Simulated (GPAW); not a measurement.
# Work function of alpha-In2Te3 ferroelectric layer monolayer at several levels, part 2 of 2

How far do functional and basis move the work function of alpha-In2Te3 ferroelectric layer monolayer? Where a layer proves gapped, the work function hangs on where the smearing puts the Fermi level, and the band edges take its place.

GPAW 26.7.0; GPAW, PAW setups; layer in a repeated cell with vacuum, relaxation of atoms and in-plane cell (the session's first sound run).

So far, upper work function (eV): step 3 (the slab's potential, PBE, GPAW) 5.16; step 4 (revPBE) 5.06; step 5 (LDA) 5.41; step 6 (GPAW, PAW setups) 5.53.

### 7. Self-consistent run: xc = "RPBE"

The same geometry under RPBE, to see how far the functional moves the levels against the vacuum.

Contents of run.py:

```python
import json
import numpy as np
from ase import Atoms
from gpaw import GPAW, PW

slab = Atoms(
    ['Te', 'In', 'Te', 'In', 'Te'],
    positions=[
        [-0.00000, -0.00000, 7.00000],
        [-0.00000, 2.53417, 8.36187],
        [-0.00000, 2.53417, 11.11619],
        [2.19466, 1.26708, 12.91231],
        [-0.00000, 0.00000, 14.37796]],
    cell=[[4.38931, -0.0, 0.0], [-2.19466, 3.80125, 0.0], [0.0, 0.0, 21.378]],
    pbc=[True, True, False])

slab.calc = GPAW(mode=PW(400), xc='RPBE', kpts={'size': (9, 9, 1), 'gamma': True},
                 occupations={'name': 'fermi-dirac', 'width': 0.05}, nbands='160%',
                 convergence={'density': 1e-05}, maxiter=200,
                 poissonsolver={'dipolelayer': 'xy'},
                 symmetry={'tolerance': 1e-3}, txt='slab.txt')
result = {}
energy = slab.get_potential_energy()
fermi = slab.calc.get_fermi_level()
v = slab.calc.get_electrostatic_potential().mean((0, 1)) - fermi
n = slab.calc.get_pseudo_density().mean((0, 1))
L = slab.cell[2, 2]
z = np.arange(len(v)) * L / len(v)
low, high = slab.positions[:, 2].min(), slab.positions[:, 2].max()
below, above = np.interp([low - 4.8, high + 4.8], z, v)
slopes = [np.interp(x, z, np.gradient(v, z)) for x in (low - 4.8, high + 4.8)]
eps = np.array([[slab.calc.get_eigenvalues(k, s) for k in range(len(slab.calc.get_ibz_k_points()))]
                for s in range(slab.calc.get_number_of_spins())]) - fermi
top, bottom = eps[eps < 0].max(), eps[eps > 0].min()
dipole = slab.get_dipole_moment()[2]
print(f'energy {energy:.4f} eV, Fermi level {fermi:.4f} eV, dipole {dipole:.5f} e A')
print(f'potential 4.8 A off the faces, from the Fermi level: lower {below:.4f} eV, upper {above:.4f} eV')
print(f'slope of the potential there: lower {slopes[0]:.5f}, upper {slopes[1]:.5f} eV/A')
print(f'nearest levels on the mesh: {top:.4f} and {bottom:.4f} eV')
print('magnetic moment', round(slab.get_magnetic_moment(), 3))
result.update(energy=energy, fermi=fermi, dipole=dipole, below=below, above=above, slopes=slopes, edges=[top, bottom],
              z=z.tolist(), v=v.tolist(), n=n.tolist(), positions=slab.positions.tolist(),
              forces=slab.get_forces(apply_constraint=False).tolist(), moments=slab.get_magnetic_moments().tolist())
json.dump(result, open('result.json', 'w'))
```

On the command line:

```
$ OMP_NUM_THREADS=1 OPENBLAS_NUM_THREADS=1 python run.py
```

Run time: 77 s. Hardware: 1 thread of Arm Neoverse V2, shared host; peak memory 0.26 GiB.

Numbers from this step:

```
dipole along the normal                    : -0.08117 e·Å
levels nearest the Fermi level on the mesh : -0.4169, 0.2925 eV from the Fermi level
upper work function                        : 5.066 eV
lower work function                        : 4.195 eV
upper ionisation energy                    : 5.482 eV
```

The electrostatic potential energy of an electron (without an applied field's), less the Fermi level, planar mean oscillates, so the rows of the table below give means over windows of 2.14 Å about each position, cut where the curve ends. Its maxima inside the range that stand out by 2 % of the span (Å: eV): 7.7: -6.92, 9.8: 2.44, 12.1: -1.84, 13.6: -4.83. Its minima: 7.1: -13.4, 8.3: -11.1, 11.1: -11.8, 12.9: -10.3, 14.3: -12.3.

Table of electrostatic potential energy of an electron (without an applied field's), less the Fermi level, planar mean by z; means over each step:

z (Å), electrostatic potential energy of an electron (without an applied field's), less the Fermi level, planar mean (eV) and a bar from the least value:
```
     1.07        4.2 ############################
     3.21        4.2 ############################
     5.35        2.8 #########################
     7.49       -9.6 
     9.63       -0.9 ##################
    11.77       -6.5 ######
    13.91       -8.1 ###
    16.05        3.7 ###########################
    18.19        5.1 ##############################
    20.33        5.0 ##############################
```

The highest filled level lies 0.417 eV under the Fermi level, so the ionisation energy from the upper face is 5.066 + 0.417 = 5.482 eV, against 5.541 eV in the base run.

### 8. OptPBE vdW: xc = "optPBE-vdW"

The same geometry under optPBE-vdW, to see how far the functional moves the levels against the vacuum (the van der Waals functionals take revPBE setups).

Edit run.py of step 7 so:

```diff
@@ -16,3 +16,3 @@
 
-slab.calc = GPAW(mode=PW(400), xc='RPBE', kpts={'size': (9, 9, 1), 'gamma': True},
+slab.calc = GPAW(mode=PW(400), xc='optPBE-vdW', kpts={'size': (9, 9, 1), 'gamma': True},
                  occupations={'name': 'fermi-dirac', 'width': 0.05}, nbands='160%',
```

Elapsed: 92 s, on 1 thread; peak memory 0.48 GiB.

This step gave:

| Item | Value |
| --- | --- |
| dipole along the normal | -0.07950 e·Å |
| levels nearest the Fermi level on the mesh | -0.3831, 0.2595 eV from the Fermi level |
| upper work function | 5.380 eV |
| lower work function | 4.527 eV |
| upper ionisation energy | 5.763 eV |

The highest filled level lies 0.383 eV under the Fermi level, so the ionisation energy from the upper face is 5.380 + 0.383 = 5.763 eV, against 5.541 eV in the base run.

### 9. Real-space grid: mode = "fd"

A real-space grid is a second complete basis, so it checks the plane-wave result.

Edit run.py of step 8 so:

```diff
@@ -3,3 +3,3 @@
 from ase import Atoms
-from gpaw import GPAW, PW
+from gpaw import GPAW
 
@@ -16,3 +16,3 @@
 
-slab.calc = GPAW(mode=PW(400), xc='optPBE-vdW', kpts={'size': (9, 9, 1), 'gamma': True},
+slab.calc = GPAW(mode='fd', h=0.18, xc='PBE', kpts={'size': (9, 9, 1), 'gamma': True},
                  occupations={'name': 'fermi-dirac', 'width': 0.05}, nbands='160%',
```

It took 3.5 min on 1 thread; peak memory 0.77 GiB.

Numbers from this step:

```yaml
dipole_along_the_normal: -0.07862 e·Å
levels_nearest_the_fermi_level_on_the_mesh: -0.3852, 0.2614 eV from the Fermi level
upper_work_function: 5.160 eV
lower_work_function: 4.307 eV
upper_ionisation_energy: 5.545 eV
```

The highest filled level lies 0.385 eV under the Fermi level, so the ionisation energy from the upper face is 5.160 + 0.385 = 5.545 eV, against 5.541 eV in the base run.

### 10. Atomic orbitals: mode = "lcao"

Atom-centred orbitals end a few angstrom from the surface, which tests how much the density's tail matters.

Edit run.py of step 9 so:

```diff
@@ -16,4 +16,4 @@
 
-slab.calc = GPAW(mode='fd', h=0.18, xc='PBE', kpts={'size': (9, 9, 1), 'gamma': True},
-                 occupations={'name': 'fermi-dirac', 'width': 0.05}, nbands='160%',
+slab.calc = GPAW(mode='lcao', basis='dzp', h=0.18, xc='PBE', kpts={'size': (9, 9, 1), 'gamma': True},
+                 occupations={'name': 'fermi-dirac', 'width': 0.05}, nbands='120%',
                  convergence={'density': 1e-05}, maxiter=200,
```

Elapsed: 64 s, on 1 thread; peak memory 0.34 GiB.

This step gave:

| Item | Value |
| --- | --- |
| dipole along the normal | -0.08819 e·Å |
| levels nearest the Fermi level on the mesh | -0.3935, 0.2698 eV from the Fermi level |
| upper work function | 4.958 eV |
| lower work function | 4.002 eV |
| upper ionisation energy | 5.352 eV |

The highest filled level lies 0.394 eV under the Fermi level, so the ionisation energy from the upper face is 4.958 + 0.394 = 5.352 eV, against 5.541 eV in the base run.

### 11. All levels side by side

Times are for 1 thread of Arm Neoverse V2, shared host. Results by setting:

| no. | run | upper ionisation energy (eV) | time | memory (GiB) |
| --- | --- | --- | --- | --- |
| 1 | pw | 5.541 | 74 s | 0.26 |
| 2 | revPBE | 5.474 | 76 s | 0.26 |
| 3 | LDA | 5.729 | 75 s | 0.26 |
| 4 | vdW DF2 | 5.867 | 1.8 min | 0.48 |
| 5 | RPBE | 5.482 | 77 s | 0.26 |
| 6 | optPBE vdW | 5.763 | 92 s | 0.48 |
| 7 | fd | 5.545 | 3.5 min | 0.77 |
| 8 | lcao | 5.352 | 64 s | 0.34 |

### 12. Side by side

Results and costs are gathered.

This step: comparison of work functions, dipole and cost (GPAW 26.7.0).

Ladder, by row:

| step | code | work function, upper (eV) | work function, lower (eV) | dipole (e Å) | wall time (s) | peak memory (GiB) | threads |
| --- | --- | --- | --- | --- | --- | --- | --- |
| pw | GPAW | 5.158 | 4.308 | -0.07923 | 74.36 | 0.26 | 1 |
| revPBE | GPAW | 5.062 | 4.197 | -0.0807 | 76.46 | 0.26 | 1 |
| LDA | GPAW | 5.409 | 4.602 | -0.0753 | 75.12 | 0.26 | 1 |
| vdW-DF2 | GPAW | 5.53 | 4.712 | -0.07633 | 105.1 | 0.48 | 1 |
| RPBE | GPAW | 5.066 | 4.195 | -0.08117 | 77.12 | 0.26 | 1 |
| optPBE-vdW | GPAW | 5.38 | 4.527 | -0.0795 | 91.93 | 0.48 | 1 |
| fd | GPAW | 5.16 | 4.307 | -0.07862 | 211.3 | 0.77 | 1 |
| lcao | GPAW | 4.958 | 4.002 | -0.08819 | 64.26 | 0.34 | 1 |

### 13. A changed run

One more run, with changed settings.

This step: GPAW, PAW setups; slab in vacuum (GPAW 26.7.0).

Edit run.py of step 10 so:

```diff
@@ -16,5 +16,5 @@
 
-slab.calc = GPAW(mode='lcao', basis='dzp', h=0.18, xc='PBE', kpts={'size': (9, 9, 1), 'gamma': True},
-                 occupations={'name': 'fermi-dirac', 'width': 0.05}, nbands='120%',
-                 convergence={'density': 1e-05}, maxiter=200,
+slab.calc = GPAW(mode='fd', h=0.4, xc='PBE', kpts={'size': (9, 9, 1), 'gamma': True},
+                 occupations={'name': 'fermi-dirac', 'width': 0.05}, nbands='160%',
+                 convergence={'density': 1e-05}, maxiter=100,
                  poissonsolver={'dipolelayer': 'xy'},
```

Elapsed: 26 s, on 1 thread; peak memory 0.16 GiB.

The run finished. A setting was moved off its sound value on purpose, so it serves as a test and not as the result.

The fault put into the input: a grid far too coarse (mode = "fd" and h = 0.4).

The two runs compared:

| quantity | this run | sound run | difference |
| --- | --- | --- | --- |
| dipole along the normal (e·Å) | -0.071907 | -0.079231 | 0.00732 |
| upper work function (eV) | 5.1545 | 5.1579 | -0.00340 |
| lower work function (eV) | 4.3748 | 4.3082 | 0.0666 |
| upper ionisation energy (eV) | 5.4481 | 5.5409 | -0.0928 |

One result that differs is the dipole along the normal, -0.0719 e·Å against -0.0792 e·Å.

### 14. Outcome

* work function, upper and lower face (Fermi level placed in the gap by the smearing): 5.158 and 4.308 eV
* ionisation energy from the upper face (highest filled level on the mesh): 5.54 eV
* electron affinity from the upper face (lowest empty Kohn-Sham level on the mesh): 4.90 eV
* dipole along the normal: -0.0792 e Å

**Reading.** With plane waves and PBE the ionisation energy from the upper face is 5.54 eV and the Kohn-Sham electron affinity 4.90 eV. The two faces differ by 0.85 eV, the step that the slab's dipole makes (e p/(ε0 A) gives 0.86 eV), so the dipole layer is needed. The levels nearest the Fermi level on the mesh lie 0.642 eV apart, so the slab is gapped there: the smearing puts the Fermi level inside the gap, and from either face the ionisation energy is the work function plus 0.38 eV. Both are Kohn-Sham levels on the mesh, and semilocal gaps are too small, so the affinity tends to come out too large and the ionisation energy too small. Work functions of a gapped slab move with the place of the Fermi level in the gap; over the runs without a planted fault the highest filled level on the mesh lies 5.35 (lcao) to 5.87 eV (vdW-DF2) under the upper vacuum level. With elements this heavy, spin-orbit coupling can move band edges by tenths of an eV. The relaxation of atoms and cell ran in a fully periodic cell without the dipole layer, so the atoms of this polar layer felt a small spurious field. The layer's cell and atoms come from the relaxation; spin-orbit coupling and temperature are left out.

[Logs are printed without paths, hosts, clocks, repeated set-up lines and the standing remarks that a program may print on its own settings, such as how far it seeks lower states.]

[Hosts, paths, dates, database ids (printed as entryN), source tags and the programs' standing remarks are cut or masked in the printed files.]
